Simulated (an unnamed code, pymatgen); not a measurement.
**Indexing a powder pattern**

A single-phase powder gives the lines below with neutrons of λ = 1.1545 Å. Its formula is Co2Rh2C.

Simulated with pymatgen: kinematic powder neutron diffraction, constant wavelength, bound coherent scattering lengths of natural elements, Lorentz factor 1/(sin² θ cos θ), nuclear scattering alone; no thermal factor. Listed are lines of intensity 2 or more between 0° and 80°.

2θ in degrees (relative intensity): 17.556 (29), 24.491 (30), 24.927 (59), 30.294 (46), 34.268 (49), 35.542 (92), 38.755 (13), 39.905 (12), 42.840 (43), 43.638 (21), 50.200 (100), 51.143 (48), 53.592 (15), 54.493 (3.5), 55.747 (6.8), 57.493 (6.5), 57.709 (26), 58.917 (14), 60.605 (28), 63.013 (70), 65.970 (5.3), 66.766 (5.2), 67.880 (10), 68.861 (41), 69.446 (10), 72.203 (15), 74.985 (4.5), 75.240 (28), 77.238 (8.7), 77.731 (18), 77.984 (4.3), 79.034 (4.2)

Find the lattice, the cell and the symmetry.

A cell with tetragonal axes accounts for every line: 1/d² = (h² + k²)/a² + l²/c². Least squares over the listed lines gives 1/a² = 0.069891 and 1/c² = 0.065118 Å⁻².

```
2θ (°)  1/d² obs  hkl  1/d² calc
17.556   0.06989  100    0.06989
24.491   0.13501  101    0.13501
24.927   0.13978  110    0.13978
30.294   0.20490  111    0.20490
34.268   0.26047  002    0.26047
35.542   0.27956  200    0.27956
38.755   0.33037  102    0.33036
39.905   0.34946  210    0.34945
42.840   0.40026  112    0.40025
43.638   0.41457  211    0.41457
50.200   0.54002  202    0.54003
51.143   0.55913  220    0.55913
53.592   0.60991  212    0.60992
54.493   0.62901  300    0.62902
```

(The table shows the first 14 lines; the rest index alike.) Cell: a = 3.7826 Å, c = 3.9188 Å; volume 56.1 Å³.

In the true structure no condition holds for general hkl: the lattice is primitive. The space group sets no further condition on zones or rows. Absences alone leave P4, P-4, P4/m, P422, P4mm, P-42m, P-4m2 and P4/mmm; intensities must choose among them. The listed lines don't settle it: they also obey conditions that the true group lacks (for one, 00l: l=2n), since the lines that break them are weak, overlapped or out of range. Groups such as P4_2, P4_2/m and P4_222, each with conditions of its own, can't be excluded from this list.

In the model, 1 formula unit of Co2Rh2C fills the cell, 11.2 Å³ a site, density 9.94 g/cm³.

The pattern was computed from this structure, Co2Rh2C, P4/mmm (no. 123):

| site | atom | x | y | z |
| --- | --- | --- | --- | --- |
| 1c | Rh | 1/2 | 1/2 | 0 |
| 1a | Rh | 0 | 0 | 0 |
| 2e | Co | 0 | 1/2 | 1/2 |
| 1d | C | 1/2 | 1/2 | 1/2 |

The structure is made up (other elements in a known structure type) and was relaxed with DFT (PBEsol) in that symmetry; it need not be stable.

Wall times of the underlying runs (Co2Rh2C), all on 4 threads of Arm Neoverse V2, shared host:

| program | run | level | atoms | k-mesh | cutoff | wall time |
| --- | --- | --- | --- | --- | --- | --- |
| pymatgen | neutron powder pattern | – | – | – | – | 1.2 s |
| unnamed code | cell relaxation | PBEsol, spin-polarised | 5 | 7×7×7 | 420 eV | 18 s |

[Logs are printed without paths, hosts, clocks, repeated set-up lines and the standing remarks that a program may print on its own settings, such as how far it seeks lower states.]

[A formula made up here can match a known compound.]
